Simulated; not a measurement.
## YN (model cell, started as CsCl type): a soft mode frozen in

Wanted: the energy along a soft mode of YN (model cell, started as CsCl type) and the structure at the end.

Program: an electronic-structure code. Level of theory: DFT LDA, scalar-relativistic, plane waves, PAW. Results are calculated unless marked as measured.

The structure was built from a prototype and need not be the compound's stable phase.

## 1. The structure

Symmetry: Pm-3m, No. 221, cubic system. Conventional cell: a = 2.932 Å, b = 2.932 Å, c = 2.932 Å, α = 90.00°, β = 90.00°, γ = 90.00°. Y has 8 N at 2.54 Å nearest. N has 8 Y at 2.54 Å nearest. Farther neighbours and most contacts between anions are not listed.

## 2. Phonons on a q mesh

The cell comes from relaxations at this level that are not shown. Stability and thermal properties need the whole zone. Linear response on a 4×4×4 q mesh gives force constants as far as a supercell of that size would.

input.yaml reads:

```yaml
crystal:
  lattice:
    - [2.9320316301, 0.0, 0.0]
    - [0.0, 2.9320316301, 0.0]
    - [0.0, 0.0, 2.9320316301]
  atoms:
    - { symbol: "Y", position: [0.0, 0.0, 0.0] }
    - { symbol: "N", position: [0.5, 0.5, 0.5] }
kpoints:
  mp_grid: { grid: [12, 12, 12] }
hamiltonian:
  xc: lda
scf:
  occupations: { method: methfessel_paxton, width: 0.15 }
output:
  eigenvalues: true
phonons:
  method: dfpt
  qmesh: [4, 4, 4]
  temperatures: { t_max: 1000, t_step: 50 }
  qpath:
    path:
      - [[0.0, 0.0, 0.0], [0.0, 0.5, 0.0], [0.5, 0.5, 0.0], [0.0, 0.0, 0.0], [0.5, 0.5, 0.5], [0.0, 0.5, 0.0]]
      - [[0.5, 0.5, 0.5], [0.5, 0.5, 0.0]]
    npoints: 10
```

On the command line:

```sh
dft run input.yaml --threads 4 --pin off --max-ram 7168MiB --backend cpu --events-out ev --progress --plain --runs-dir out
```

Numbers of over 12 decimals in the logs are rounded to 6 here.

Output:

```text
Engine: dft, x86_64-unknown-linux-gnu
Pseudopotentials: kind: paw
Pseudopotential: Y, paw, valence charge 11, recommended cutoff 420 eV (normal), Y.paw
Pseudopotential: N, paw, valence charge 5, recommended cutoff 420 eV (normal), N.paw
Functional definition: SPW92
  exchange = slater_x
  correlation = pw_c
Crystal: 2 atoms, lattice volume = 25.206 Å³
Basis set: ecut = 420 eV, 485 PW (Γ), exchange–correlation on 40×40×40 points (8 copies of the dense FFT grid, shifted against one another)
Bands: 12, of which v1, the nominal top of the filled ones, is band 8 counted from 1 (7 counted from 0)
Symmetry: 48 space group operations
k-points: 84 of 1728
Non-local potential: Y, projectors of the file, l = 0: 3, l = 1: 2, l = 2: 2, l = 3: 1
Non-local potential: N, projectors of the file, l = 0: 2, l = 1: 2, l = 2: 1
PAW form: soft (Blöchl's): semilocal exchange-correlation on the pseudo side does not see the compensation charge
PAW frozen core: Y, regenerated for the run's functional, and the local potential with it (the file was generated under x = pbe(κ = 0.804, μ = 0.219515), c = pbe(β = 0.066725))
PAW frozen core: N, regenerated for the run's functional, and the local potential with it (the file was generated under x = pbe(κ = 0.804, μ = 0.219515), c = pbe(β = 0.066725))
PAW one-centre angular grid: Y, 590 points (default); XC on 64 Gauss nodes
PAW one-centre angular grid: N, 110 points (default); XC on 64 Gauss nodes
Initial density: superposition of atomic densities (neutral atoms: chi_scale 0, normalization atom), corrected by the library's trained network
Initial wavefunctions: pseudopotential atomic-orbital guess
Functional: x = slater, c = lda
SCF iter   1: F=—  HF=-4121.465863 eV  |F-HF|=—  |Δ(HF+E_count)|=         —  Δρ=8.30e-3  dr2=9.59e-3  ethr=1.77e-3  ⟨swp⟩=5.0  Hψ=5231  notcnv=0
preconditioner: auto → none  [metal: Δε(μ)=0.030 eV  Ē_g=16.872 eV  σ=0.150 eV  W_gap=0.17  n_scr=6 (ndim 8)  ℏωp=27.7 eV  f_vac=0.000  D(μ)=0.38/eV (n_scr^D=0)  sad-step TF]
SCF iter   2: F=—  HF=-4121.464048 eV  |F-HF|=—  |Δ(HF+E_count)|=   1.82e-3  S|Δr|=    0.00e0  Δρ=4.73e-3  dr2=3.28e-3  ethr=5.99e-5  ⟨swp⟩=1.0  Hψ=1685  notcnv=0
SCF iter   3: F=—  HF=-4121.463344 eV  |F-HF|=—  |Δ(HF+E_count)|=   7.04e-4  S|Δr|=    0.00e0  Δρ=4.95e-4  dr2=6.05e-5  ethr=2.05e-5  ⟨swp⟩=2.1  Hψ=1248  notcnv=0
SCF iter   4: F=—  HF=-4121.463325 eV  |F-HF|=—  |Δ(HF+E_count)|=   1.89e-5  S|Δr|=    0.00e0  Δρ=1.40e-4  dr2=3.77e-6  ethr=3.78e-7  ⟨swp⟩=2.5  Hψ=1696  notcnv=0
SCF iter   5: F=—  HF=-4121.463324 eV  |F-HF|=—  |Δ(HF+E_count)|=   2.08e-7  S|Δr|=    0.00e0  Δρ=2.77e-5  dr2=1.92e-7  ethr=2.36e-8  ⟨swp⟩=2.0  Hψ=1632  notcnv=0
SCF iter   6: F=—  HF=-4121.463325 eV  |F-HF|=—  |Δ(HF+E_count)|=   4.70e-7  S|Δr|=    0.00e0  Δρ=6.53e-6  dr2=1.05e-8  ethr=1.20e-9  ⟨swp⟩=2.4  Hψ=1578  notcnv=0
SCF iter   7: F=—  HF=-4121.463325 eV  |F-HF|=—  |Δ(HF+E_count)|=   2.16e-9  S|Δr|=    0.00e0  Δρ=1.48e-6  dr2=4.75e-10  ethr=6.55e-11  ⟨swp⟩=1.9  Hψ=1153  notcnv=0
SCF iter   8: F=-4121.463325 eV  HF=-4121.463325 eV  |F-HF|=1.82e-12  |Δ(HF+E_count)|=  9.19e-11  S|Δr|=    0.00e0  Δρ=7.17e-8  dr2=9.48e-13  ethr=1.00e-12  ⟨swp⟩=4.2  Hψ=4432  notcnv=0
SCF 1 converged in 8 iterations: F = -4121.463325 eV  dr2 = 9.48e-13
  greatest PAW one-centre occupation: 0.992 electrons in one spin orbital (limit 2), on the Y atom at site 0 (counted from 0), in its partial waves of l = 0
Initial density: read from a saved state, or passed on in memory by an earlier SCF of this step, an earlier step, the calling program or the single point that the run made first
iter 1 solved again at ethr=1.64e-7 eV; its pass at ethr=3.10e-3 eV (dr2=2.62e-5 eV) is discarded
SCF iter   1: F=—  HF=-4121.463326 eV  |F-HF|=—  |Δ(HF+E_count)|=         —  Δρ=4.51e-7  dr2=2.02e-11  ethr=1.64e-7  ⟨swp⟩=2.8  Hψ=7946  notcnv=0
eigensolver tolerance schedule: the retry pair's looser diagonalisation over-reported the residual by 1299952.02 of it (diagonalisation noise at an unbounded share of the residual, at the tolerance the schedule requests for it); recorded, not acted on — ethr = c·dr2/N_el stays at c = 1.0e-1
preconditioner: auto → none  [metal: Δε(μ)=0.005 eV  Ē_g=16.884 eV  σ=0.150 eV  W_gap=0.03  n_scr=6 (ndim 8)  ℏωp=27.7 eV  f_vac=0.000  D(μ)=0.37/eV (n_scr^D=0)]
SCF iter   2: F=—  HF=-4121.463325 eV  |F-HF|=—  |Δ(HF+E_count)|=   9.29e-7  S|Δr|=    0.00e0  Δρ=2.52e-7  dr2=7.15e-12  ethr=1.00e-12  ⟨swp⟩=2.0  Hψ=4447  notcnv=0
SCF iter   3: F=-4121.463325 eV  HF=-4121.463325 eV  |F-HF|=0.00e0  |Δ(HF+E_count)|=    0.00e0  S|Δr|=    0.00e0  Δρ=1.51e-7  dr2=2.36e-12  ethr=1.00e-12  ⟨swp⟩=1.0  Hψ=2352  notcnv=0
SCF 2 converged in 3 iterations: F = -4121.463325 eV  dr2 = 2.36e-12
phonons: the bands overlap, so this run is a metal and interpolates without the dipole-dipole term. If the crystal is really an insulator or semiconductor, its LO-TO splitting is missing
NSCF: frozen V_eff on 84 k-points
NSCF: frozen V_eff on 196 k-points
DFPT response loops at q = (0, 0, 0) (fractional): preconditioner auto → Kerker (q_TF=auto, 2.529 Å⁻¹) (partly filled bands, converged f_vac=0.000); β = 1.00, the filter's whole step (`scf.mixing.beta` (0.50) is not read by the response loops under this deck's `scf.mixing.preconditioner`; to damp them name `kerker` or `kerker_dos`, under which they read `scf.mixing.beta`, and type it under 1.00, their step now; both keys bind the ground state too); Broyden in place of MSR1
NSCF: frozen V_eff on 1176 k-points
DFPT response loops at q = (0, 0, 0.25) (fractional): mixed as the last ones told, above
NSCF: frozen V_eff on 686 k-points
DFPT response loops at q = (0, 0, -0.5) (fractional): mixed as the last ones told, above
NSCF: frozen V_eff on 2016 k-points
DFPT response loops at q = (0, 0.25, 0.25) (fractional): mixed as the last ones told, above
NSCF: frozen V_eff on 1176 k-points
DFPT response loops at q = (0, 0.25, -0.5) (fractional): mixed as the last ones told, above
NSCF: frozen V_eff on 686 k-points
DFPT response loops at q = (0, -0.5, -0.5) (fractional): mixed as the last ones told, above
NSCF: frozen V_eff on 1872 k-points
DFPT response loops at q = (0.25, 0.25, 0.25) (fractional): mixed as the last ones told, above
NSCF: frozen V_eff on 2016 k-points
DFPT response loops at q = (0.25, 0.25, -0.5) (fractional): mixed as the last ones told, above
NSCF: frozen V_eff on 1176 k-points
DFPT response loops at q = (0.25, -0.5, -0.5) (fractional): mixed as the last ones told, above
NSCF: frozen V_eff on 392 k-points
DFPT response loops at q = (-0.5, -0.5, -0.5) (fractional): mixed as the last ones told, above
SCF converged after 8 iterations
Stability not checked: this state was not tested for a lower state beside it, because cold or Methfessel-Paxton smearing, or corrected tetrahedra, fill the levels in a way that the test cannot read (fill_not_monotonic; see scf.lower_state_search)
Free energy (F): -4121.463325 eV
Harris-Foulkes:  -4121.463325 eV  (|F-HF|=1.82e-12)
Internal energy: -4121.463272 eV  (E = F + TS)
E sigma→0 (E₀):  -4121.463312 eV
Entropy (-TS):   -0.000053 eV (-0.027 meV/atom)
Fermi energy:    14.724439 eV
--- Per-component energies (eV) ---
  E_band       = -17.701175
  E_kinetic    = 439.657158
  E_local      = -500.826042  (includes V_loc(G=0)·N_el)
  E_nonlocal   = 100.569035
  E_hartree    = 148.808817
  E_xc         = -234.220980
  E_vxc        = -278.526779  (∫ρ·V_xc dr)
  E_paw        = -2842.036863  (= ΣΔE_a)
  E_vpaw       = -76.192249  (= ΣTr[D̂ρ^β])
  E_aug_tail   = 0.000090  (compensation charges beyond the density's cutoff)
  E_ewald      = -1233.824115
  E_core_change = 0.409630  (= ΣΔE_core)
  E_smearing   = -0.000053  (= −TS)
  E_closure    = -0.000000  (closes the sum)
  Σ components = -4121.463325   (vs F -4121.463325, Δ=0.00e0)
--- Band table (eV; the first three rows and the last of 84) ---
  k-point 0: bands = [... 4 lower, 1.0711, 13.9034, 13.9034, 14.8219, 14.8219, 14.8219, 20.4088, 22.1621]
  k-point 1: bands = [... 4 lower, 1.2081, 13.5485, 13.9680, 14.7242, 14.7242, 15.1345, 20.7595, 22.1579]
  k-point 2: bands = [... 4 lower, 1.5707, 12.6574, 14.1523, 14.4586, 14.4586, 16.0851, 21.5890, 22.1733]
  k-point 83: bands = [... 4 lower, 3.4789, 9.6366, 9.6366, 9.6366, 23.0535, 23.0535, 23.0535, 25.0319]
--- Phonons (Γ-DFPT): 2 representative perturbations + reference (Σ response iterations 5) ---
  ASR residual: 7.026e-5 → 0.000e0 eV/Å²; symmetrization residual: 9.933e-7 eV/Å²
  ASR residual per site (eV/Å²): 7.03e-5 2.49e-5
  Γ frequencies (cm⁻¹): -213.59 -213.59 -213.59 0.00 0.00 0.00
--- Phonons (arbitrary-q DFPT): 10 irreducible q on the 4×4×4 mesh ---
  q = [0.0000, 0.0000, 0.0000] (star 1, of the zone-centre solve; hermiticity 9.79e-7, symmetrization 1.01e-12): -213.59 -213.59 -213.59 -0.00 0.00 0.00
  q = [0.0000, 0.0000, 0.2500] (star 6, 4 solved perturbations in 1848 linear systems a pass and spin channel, the states on 588 of 1728 k-point pairs; hermiticity 1.31e-7, symmetrization 4.21e-14): -158.02 -158.02 60.10 60.10 196.07 452.44
  q = [0.0000, 0.0000, -0.5000] (star 3, 4 solved perturbations in 1078 linear systems a pass and spin channel, the states on 343 of 1728 k-point pairs; hermiticity 8.00e-9, symmetrization 2.13e-9): -153.92 -153.92 182.40 182.40 275.18 551.55
  q = [0.0000, 0.2500, 0.2500] (star 12, 4 solved perturbations in 3108 linear systems a pass and spin channel, the states on 1008 of 1728 k-point pairs; hermiticity 1.14e-7, symmetrization 5.69e-14): -145.81 -84.38 162.82 167.05 341.94 470.47
  q = [0.0000, 0.2500, -0.5000] (star 12, 6 solved perturbations on 588 of 1728 k-point pairs; hermiticity 9.40e-8, symmetrization 1.76e-9): -162.99 -124.14 138.92 244.44 369.62 502.76
  q = [0.0000, -0.5000, -0.5000] (star 3, 4 solved perturbations in 1078 linear systems a pass and spin channel, the states on 343 of 1728 k-point pairs; hermiticity 4.32e-8, symmetrization 1.28e-11): -271.34 -171.66 232.73 232.73 436.40 436.40
  q = [0.2500, 0.2500, 0.2500] (star 8, 2 solved perturbations on 936 of 1728 k-point pairs; hermiticity 7.03e-8, symmetrization 7.17e-14): 131.48 144.67 144.67 363.50 363.50 432.28
  q = [0.2500, 0.2500, -0.5000] (star 12, 4 solved perturbations in 3108 linear systems a pass and spin channel, the states on 1008 of 1728 k-point pairs; hermiticity 6.16e-8, symmetrization 1.84e-8): 117.90 124.03 224.96 327.40 384.61 475.93
  q = [0.2500, -0.5000, -0.5000] (star 6, 4 solved perturbations in 1848 linear systems a pass and spin channel, the states on 588 of 1728 k-point pairs; hermiticity 2.62e-8, symmetrization 1.20e-8): 100.24 216.86 216.86 339.90 445.55 445.55
  q = [-0.5000, -0.5000, -0.5000] (star 1, 2 solved perturbations on 196 of 1728 k-point pairs; hermiticity 1.03e-9, symmetrization 5.13e-10): 201.99 201.99 201.99 458.18 458.18 458.18
  sum rule: each row above includes the acoustic sum rule's correction from the zone centre's row sums; it moved no ω² by more than (0.70 cm⁻¹)²
  mesh force constants: q→R imaginary residual 6.56e-19; ASR residual 7.026e-5 → 0.000e0 eV/Å²; symmetrization residual 7.994e-15 eV/Å²
  interpolated dispersion: 62 rows × 6 modes
  density of states and harmonic sums: on the 24×24×24 q-mesh, interpolated from the force constants of a 4×4×4 supercell (no non-analytic term)
  largest difference from the sums on the solved wave vectors: F 9.07e-3 eV, S 8.95e-6 and C_V 2.43e-6 eV/K
  zero-point energy: 0.082490 eV/cell   skipped modes (ω ≤ 0): 589, of them read as no rigid motion or as one in doubt: 586 (1.219e0 modes/cell left out, lowest -271.34 cm⁻¹)   left out of the sums: 2.03e-1 of the cell's modes: C_V's classical limit lies that fraction below 3 k_B per atom; for a crystal, a wire or a layer, F and S can be off by more, and a phonons.interpolated_qmesh denser along its periods is the remedy for the sampling
```

Run time: 1.7 min. Hardware: 4 threads of Intel Xeon Platinum 8259CL at 2.50GHz (Skylake/Cascade Lake), shared host; peak memory 1.1 GiB.

Reading the cycles: dr2 is the Hartree energy of the density residual (eV), the measure of convergence; HF is the Harris–Foulkes estimate of the energy, which meets the free energy F at convergence.

Numbers from this step:

```
volume per atom                                         : 12.60 Å³
gap on the k-mesh                                       : 0 eV
sum-rule residual before enforcement                    : 7.03e-5 eV/Å²
lowest frequency on the path                            : -271.3 cm⁻¹
point group                                             : m-3m
highest frequency on the path or at a solved wavevector : 551.5 cm⁻¹
highest optical mode at the zone centre (no LO-TO term) : -213.6 cm⁻¹
lowest optical zone-centre mode                         : -213.6 cm⁻¹
lowest mode on the q mesh (acoustic modes at Γ apart)   : -271.3 cm⁻¹
```

Frequencies (cm⁻¹) solved at each irreducible wavevector; negative means imaginary. Frequencies by wavevector, by row:

```
q in reciprocal lattice units  star  mode 1  mode 2  mode 3  mode 4  mode 5  mode 6
                        0 0 0     1  -213.6  -213.6  -213.6       0       0       0
                     0 0 0.25     6    -158    -158    60.1    60.1   196.1   452.4
                     0 0 -0.5     3  -153.9  -153.9   182.4   182.4   275.2   551.5
                  0 0.25 0.25    12  -145.8   -84.4   162.8   167.1   341.9   470.5
                  0 0.25 -0.5    12    -163  -124.1   138.9   244.4   369.6   502.8
                  0 -0.5 -0.5     3  -271.3  -171.7   232.7   232.7   436.4   436.4
               0.25 0.25 0.25     8   131.5   144.7   144.7   363.5   363.5   432.3
               0.25 0.25 -0.5    12   117.9     124     225   327.4   384.6   475.9
               0.25 -0.5 -0.5     6   100.2   216.9   216.9   339.9   445.6   445.6
               -0.5 -0.5 -0.5     1     202     202     202   458.2   458.2   458.2
```

Interpolated from a 4×4×4 q mesh. Phonon branches along the path, in cm⁻¹:

```csv
point,branch 1,branch 2,branch 3,branch 4,branch 5,branch 6
Γ,-214,-214,-214,0,0,0
halfway,-158,-158,60,60,196,452
X,-154,-154,182,182,275,552
halfway,-163,-124,139,244,370,503
M,-271,-172,233,233,436,436
halfway,-146,-84,163,167,342,470
Γ,-214,-214,-214,0,0,0
halfway,132,145,145,364,364,432
R,202,202,202,458,458,458
halfway,118,124,225,327,385,476
X,-154,-154,182,182,275,552
jump to R,202,202,202,458,458,458
halfway,100,217,217,340,446,446
M,-271,-172,233,233,436,436
```

The phonon branches as a text plot (rows in cm⁻¹):

```
    534 |     ******                                  ****
    500 |    *      *      **                        *
    466 |   *        **  **  *              *********     ***
    432 |            *****    *        ******    ***       * ****
    397 |           *     *              **       * *       *
    363 |                  **        ** *          *
    329 |          *         * *                    **       *
    294 |  *      *           *        *             **
    260 |     ******                                   ***
    226 |    *      *******    *    ***           **** *    *****
    192 |   *  ***  **    ***   *          ********   ******
    157 | *   *              *          ***        *       **
    123 |  * *    *           * *   *  **           *         *
     89 |          *           *       *                     *
     54 |*  *                  *** * **              *
     20 | *        *               **
    -14 |*                       **
    -48 | **                    *
    -83 |         *          ***                      *
   -117 |                  **   *  **                  *      *
   -151 |   **********   ******* *                      **     **
   -186 |***        * *** *     ** *                           *
   -220 |*           *   *       **
   -254 |             ***                                       *
         Γ      X      M          Γ            R        X|R     M
```

Symmetry leaves 10 wavevectors to solve. The lowest mode among them, the acoustic zeros apart, lies at q = (0, -0.5, -0.5) and is imaginary, 271.3i cm⁻¹, so the energy falls along it.

## 3. The mode frozen in, largest atomic shift 0 Å

The mode followed lies at Γ with frequency 213.6i cm⁻¹ and is 3-fold degenerate, one of the unstable modes though not the softest. At small amplitude the distorted cell has space group no. 38 by a symmetry search on the positions. The undistorted cell that holds it gives the zero of energy on the same k mesh.

input.yaml, the sections that differ from step 2:

```yaml
output:
  forces: true
  stress: true
  eigenvalues: true
# crystal, kpoints, hamiltonian, scf: as in step 2
# phonons: removed
```

Output:

```text
[...]
Crystal: 2 atoms, lattice volume = 25.206 Å³
Basis set: ecut = 420 eV, 485 PW (Γ)
Bands: 12, of which v1, the nominal top of the filled ones, is band 8 counted from 1 (7 counted from 0)
Symmetry: 48 space group operations
[...]
k-points: 84 of 1728
[...]
--- Band table (eV; the first three rows and the last of 84) ---
  k-point 0: bands = [... 4 lower, 1.0712, 13.9034, 13.9034, 14.8219, 14.8219, 14.8219, 20.4088, 22.1620]
  k-point 1: bands = [... 4 lower, 1.2081, 13.5485, 13.9680, 14.7243, 14.7243, 15.1346, 20.7596, 22.1578]
  k-point 2: bands = [... 4 lower, 1.5708, 12.6574, 14.1523, 14.4586, 14.4586, 16.0851, 21.5891, 22.1733]
  k-point 83: bands = [... 4 lower, 3.4789, 9.6367, 9.6367, 9.6367, 23.0536, 23.0536, 23.0536, 25.0319]
[key lines of the parts left out:]
SCF converged after 6 iterations
Free energy (F): -4121.463324 eV
Fermi energy:    14.724462 eV
P = ⅓ Tr σ = 0.0010 GPa (0.010 kbar)
```

It took 0.59 s on 4 threads; peak memory 0.36 GiB; 1.5 s of CPU time.

This step gave:

```
pressure                         : 9.66e-4 GPa
energy from the undistorted cell : 0 meV/atom
```

The run ends at a pressure of 0.00 GPa.

## 4. The mode frozen in, largest atomic shift 0.22 Å

The atoms are moved along the unstable eigenvector, the largest shift by 0.22 Å, with the cell fixed.

input.yaml, the sections that differ from step 3:

```yaml
crystal:
  lattice:
    - [2.9320316301, 0.0, 0.0]
    - [0.0, 2.9320316301, 0.0]
    - [0.0, 0.0, 2.9320316301]
  atoms:
    - { symbol: "Y", position: [0.0, -0.0083589914, -0.0083589914] }
    - { symbol: "N", position: [0.5, 0.5530565531, 0.5530565531] }
# kpoints, hamiltonian, scf, output: as in step 3
```

Output:

```text
[...]
Crystal: 2 atoms, lattice volume = 25.206 Å³
Basis set: ecut = 420 eV, 485 PW (Γ)
Bands: 12, of which v1, the nominal top of the filled ones, is band 8 counted from 1 (7 counted from 0)
Symmetry: 4 space group operations
[...]
k-points: 301 of 1728 (time reversal used)
[...]
--- Band table (eV; the first three rows and the last of 301) ---
  k-point 0: bands = [... 4 lower, 1.1085, 12.9854, 13.4345, 14.7084, 15.3274, 15.9171, 20.2141, 22.2365]
  k-point 1: bands = [... 4 lower, 1.2432, 12.8963, 13.4272, 14.6117, 15.3099, 15.9400, 20.5728, 22.1069]
  k-point 2: bands = [... 4 lower, 1.5987, 12.3668, 13.4907, 14.3480, 15.2176, 16.4527, 21.3886, 22.0289]
  k-point 300: bands = [... 4 lower, 3.2587, 9.6103, 9.7124, 9.9273, 22.4028, 22.5844, 23.0705, 25.0676]
[key lines of the parts left out:]
SCF converged after 5 iterations
Free energy (F): -4121.497648 eV
Fermi energy:    14.877593 eV
P = ⅓ Tr σ = 3.3081 GPa (33.081 kbar)
```

The job ended after 1.9 s (4 threads; peak memory 0.47 GiB; 6.6 s of CPU time).

Numbers from this step:

| Item | Value |
| --- | --- |
| pressure | 3.308 GPa |
| gap on the k-mesh | 0.1992 eV |
| energy from the undistorted cell | -17.22 meV/atom |

The energy, extrapolated to zero smearing, is -17.22 meV/atom against the undistorted cell.

The run ends at a pressure of 3.31 GPa, with forces up to 0.081 eV/Å.

(Part 1 of 3 ends here.)

[Logs are printed without paths, hosts, clocks, repeated set-up lines and the standing remarks that a program may print on its own settings, such as how far it seeks lower states.]

[Hosts, paths, dates, database ids (printed as entryN), source tags and the programs' standing remarks are cut or masked in the printed files.]
